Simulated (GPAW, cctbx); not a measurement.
# How far are the atoms of Co2BiB2 from free atoms?

Question: by how much does bonding change the X-ray structure factors of Co2BiB2, and what does a routine refinement make of it?

The cell comes from substitution in a known structure type and wasn't matched to any measured phase. All numbers below are calculated.

## 1. Relax the structure

The density hangs on the geometry, so cell and atoms are relaxed first, with the symmetry held. The cutoff is set higher than for the density because stress converges slowly with plane waves.

Settings: GPAW 26.7.0, PBE, 670 eV, 6×6×6 k-points, Fermi–Dirac width 0.1 eV, spin-polarised, BFGS to 0.03 eV/Å.

```text
cell
1.0
     0.000000000   -3.628000000    0.000000000
     3.628000000    0.000000000    0.000000000
    -1.814000000    1.814000000    4.561000000
Bi Co B
1 2 2
Direct
0.000000000 0.000000000 0.000000000
0.250000000 0.750000000 0.500000000
0.750000000 0.250000000 0.500000000
0.623100000 0.623100000 0.246200000
0.376900000 0.376900000 0.753800000
```

```console
$ OMP_NUM_THREADS=1 mpirun -n 4 gpaw python run.py > gpaw.log
```

```text
BFGS:    0      -32.954607        0.991372
BFGS:    1      -32.990617        0.971012
BFGS:    2      -33.250883        0.650678
BFGS:    3      -33.301909        1.255662
...
BFGS:   12      -33.852372        0.320583
BFGS:   13      -33.872093        0.099729
BFGS:   14      -33.874651        0.020944
cell  3.6622 3.6622 5.6740  108.83 108.83 90.00
volume 67.710 A^3, largest force 0.002 eV/A, largest stress 0.25 GPa
```

The cell moved far, while the k-mesh and basis were chosen for the start, so the final shape may be somewhat biased.

After 14 steps the volume has changed by +12.8 % and the energy by -0.920 eV; the largest stress left is 0.25 GPa. It took 19 min on 4 cores of Arm Neoverse N1 (shared host), peak memory 1.6 GiB.

Relaxed structure: I4/mmm (no. 139), a = 3.6622 Å, b = 3.6622 Å, c = 10.0971 Å, α = 90.00°, β = 90.00°, γ = 90.00°.

| atom | mult. | x | y | z |
| --- | --- | --- | --- | --- |
| Bi1 | 2 | 0 | 0 | 0 |
| Co1 | 4 | 1/2 | 0 | 1/4 |
| B1 | 4 | 1/2 | 1/2 | 0.1812 |

## 2. Density and charge transfer

X-rays see the whole electron density, so the PAW density is rebuilt with its core regions. Subtracting spherical free atoms from the same code cancels the cores and leaves the deformation density Δρ, the part due to bonding.

Settings: PBE, 550 eV, 7×7×7 k-points, Fermi–Dirac width 0.1 eV, spin-polarised; primitive cell of 5 atoms.

```console
$ OMP_NUM_THREADS=1 mpirun -n 4 gpaw python run.py > gpaw.log
```

```text
|iter:   1|       0s |  -37.049297 | +0.31 |       |  +4.0070|
|iter:   2|       7s |  -35.664052 | -1.44 | -0.73 |  +3.8662|
|iter:   3|      14s |  -33.692549 | -1.25 | -0.80 |  +2.8565|
...
|iter:  12|      69s |  -33.771411c| -5.91 | -3.57 |  +0.0030|
|iter:  13|      75s |  -33.771413c| -7.01 | -4.23c|  +0.0005|
|iter:  14|      79s |  -33.771413c| -7.73c| -4.75c|  +0.0001|
```

```text
gpts.py:43: UserWarning: Initial realspace grid (20,20,32) inconsistent with symmetries.
gpts.py:43: UserWarning: Initial realspace grid (20,20,32) inconsistent with symmetries.
gpts.py:43: UserWarning: Initial realspace grid (20,20,32) inconsistent with symmetries.
gpts.py:43: UserWarning: Initial realspace grid (20,20,32) inconsistent with symmetries.
gpts.py:70: UserWarning: Using symmetrized grid: (32,32,32).
gpts.py:70: UserWarning: Using symmetrized grid: (32,32,32).
gpts.py:70: UserWarning: Using symmetrized grid: (32,32,32).
gpts.py:70: UserWarning: Using symmetrized grid: (32,32,32).
grid (64, 64, 64)  electrons 147.000  moved by bonding 1.053 e
deformation density beyond 0.5 A of the nuclei: max 0.190, min -0.236 e/A^3
atom        x       y       z   Voronoi charge  moment
Bi1    0.0000  0.0000  0.0000      0.463      -0.00
Co2    0.2500  0.7500  0.5000     -0.076       0.00
Co3    0.7500  0.2500  0.5000     -0.076       0.00
B 4    0.6812  0.6812  0.3624     -0.155       0.00
B 5    0.3188  0.3188  0.6376     -0.155       0.00
mean inner potential of superposed free atoms 22.817 V
total magnetic moment 0.000 muB
```

Deformation density in a plane through the shortest contact of the Co atom at the origin, in 0.01 e/Å³ (clipped at ±99); x from -1.6 to 3.6 Å, y from 2.4 down to -2.4 Å:

```text
  1   1   0   0   6   8   9   6  -2   5  -6 -11   0   2   0  -2
  1   3   2   .   .   .  12  12  10   .   .  15  -1  -1  -2  -3
  1   4   6  10   .   9  10   7  -5   .   .  -6  -3  -1  -2  -3
  0   3   6  10  12  11   8   5   0   2  11   6   2   1  -1  -2
 -1   1   3   6  11   7   1   4   7   9  12  11   7   3   0  -2
 -2  -1  -2  -4  -7   . -12   4   9   9   .  11   7   5   2   0
 -2  -1  -2   8   .   .   9  11  13  12   .   .   3   4   2   0
 -1   1   0  -7 -29   .  -5   5  10   9   .   3   0   1   1   0
  0   3   4   1  -2  -2  -2   1   5   6   5   3   1   1   0  -1
 -2  -2   3   4   1  -1  -1   0   1   2   3   2   1   0  -2  -4
  . -15  -1   1  -1  -2  -2  -2  -2  -1   0   0   0  -1  -3  -4
  .  18  -2  -2  -2  -3  -3  -3  -2  -1  -1   0  -1  -2  -4  -1
  7  -3  -2  -1  -1  -3  -3  -3  -2  -1   0   0   0  -1  -3  -2
```

Atoms in or within 0.15 Å of the plane: Co (0.0, 0.0), Co (1.7, 1.9), B (2.0, 0.0), B (-0.2, 1.9) Å. Dots mark points within about 0.45 Å of a nucleus; large values next to them are atomic features.

B gains most (-0.15 e) and Bi loses most (+0.46 e); B is the most electronegative element, but the order of the others doesn't follow electronegativity. Such charges fall far short of formal ones, since overlapping free atoms already put density on their neighbours. Along the shortest contact from the Co atom at the map's origin, Co–B at 1.96 Å, Δρ is +0.12 e/Å³ at the midpoint and highest, +0.13, 1.10 Å from Co (points within 0.5 Å of a nucleus left out): a bond charge, the mark of covalency, pulled towards B. At the midpoints of other shortest contacts it is +0.05 (Co–Co, 2.59 Å), +0.05 (B–B, 2.94 Å), -0.02 (Bi–Co, 3.12 Å) and -0.01 (Bi–B, 3.17 Å) e/Å³. Point values carry grid noise of about 0.01 e/Å³. The moments given at the start die out. The run needed 14 iterations, 1.9 min.

## 3. Structure factors

The Fourier components of Δρ, added to those of the free atoms, give the static X-ray structure factors; the Mott–Bethe relation turns them into the Fourier components V of the potential that fast electrons feel.

```text
static structure factors of the conventional cell: F in electrons, V (Mott-Bethe) in volts
   h  k  l      d  |F| table  |F| free   |F| DFT   change   |V| free  |V| DFT  change %
   0  0  2  5.0485    47.320    47.126    45.442   -1.684     1.818    0.366    -79.9
   1  0  1  3.4427   143.856   143.771   143.421   -0.351     5.557    5.697      2.5
   1  1  0  2.5896    67.285    67.549    67.325   -0.223     2.372    2.423      2.1
   0  0  4  2.5243   223.667   223.286   223.841    0.555    10.258   10.139     -1.2
   1  0  3  2.4781   150.445   150.420   151.048    0.629     7.240    7.110     -1.8
   1  1  2  2.3041   213.085   212.618   212.436   -0.182     8.697    8.730      0.4
   2  0  0  1.8311   211.715   211.273   211.010   -0.263     9.388    9.418      0.3
   1  1  4  1.8076    53.092    53.512    54.028    0.516     0.148    0.091    -38.5
   1  0  5  1.7684   120.545   120.505   119.976   -0.529     3.057    3.113      1.8
   2  0  2  1.7214    48.911    49.297    49.489    0.193     0.429    0.448      4.5
   0  0  6  1.6828    60.852    61.260    61.857    0.597     1.324    1.266     -4.3
   2  1  1  1.6167   120.240   120.216   120.483    0.267     3.309    3.285     -0.7
   2  0  4  1.4822   184.445   184.132   184.245    0.114     6.448    6.440     -0.1
   2  1  3  1.4727   126.237   126.232   125.999   -0.233     4.333    4.350      0.4
```

The largest X-ray change is -1.68 e on 002, 3.6 % of |F|. For electrons V goes as (Z − F)/g², so a change of F counts against Z − F, which is small at low angle and wherever the atoms' terms cancel: |V| of 002 moves by -79.9 % (1.82 to 0.37 V) against -3.6 % in |F|. These compare absolute values; so weak a component may also change sign. The last three rows change by 0.27 e or less, against 1.68 e at the top: the effect is concentrated at low angle. The tabulated Hartree–Fock atoms differ from the free DFT atoms by up to 0.47 e, so the choice of reference atom matters too.

## 4. Refining ordinary atoms against data with bonding

Routine crystallography fits spherical atoms. To see the bias, intensities are simulated from tabulated atoms plus the DFT change ΔF, so that bonding alone can misfit (4464 reflections of the full sphere, merged to the counts below, to 0.4 Å, 1.5 % proportional noise plus counting noise, assumed isotropic U as listed, Δρ smeared by the mean U) and refined with cctbx over different ranges.

```csv
range,data,R1,GooF,U Bi1 (true 0.0023),U Co1 (true 0.0036),U B1 (true 0.0056),largest shift (Å),"Δρ max, min (e/Å³)"
all data,373,0.0031,0.99,0.0023,0.0036,0.0058,0.0010,"0.35, -0.59"
"low resolution, d > 0.84",53,0.0036,1.19,0.0023,0.0037,0.0048,0.0016,"0.19, -0.23"
"high order, d < 0.75",303,0.0029,0.95,0.0023,0.0036,0.0058,0.0011,"0.39, -0.34"
"occupancies free, d > 0.7",83,0.0033,1.13,0.0023,0.0037,0.0060,0.0006,"0.26, -0.31"
```

With all data GooF is 0.99, so at this noise the bonding hardly shows; the top residual peak, near noise level, lies 1.13 Å from B and 1.65 Å from Co. No U is off by more than 3 s.u. at low resolution. With Bi1 held at 1 and the scale free, the other occupancies refine to Co1 0.998(0.002) and B1 1.014(0.018), within three s.u. of full.

## 5. Answer

Bonding moves 1.05 e in the primitive cell of Co2BiB2 and changes the structure factors of the conventional cell in the table above by at most 1.68 e (002, 3.6 %). The shortest bond, Co–B, has Δρ = +0.12 e/Å³ at its midpoint, a covalent bond charge. With all data GooF is 0.99, so at this noise the bonding hardly shows. Limits: static density, frozen cores, no spin–orbit coupling.

[Outputs are excerpts: Python notices, other lines and further rows are left out; steps that failed or that the build refused (PBEsol, TPSS) are not shown.]

[Logs are printed without paths, hosts, clocks, repeated set-up lines and the standing remarks that a program may print on its own settings, such as how far it seeks lower states.]
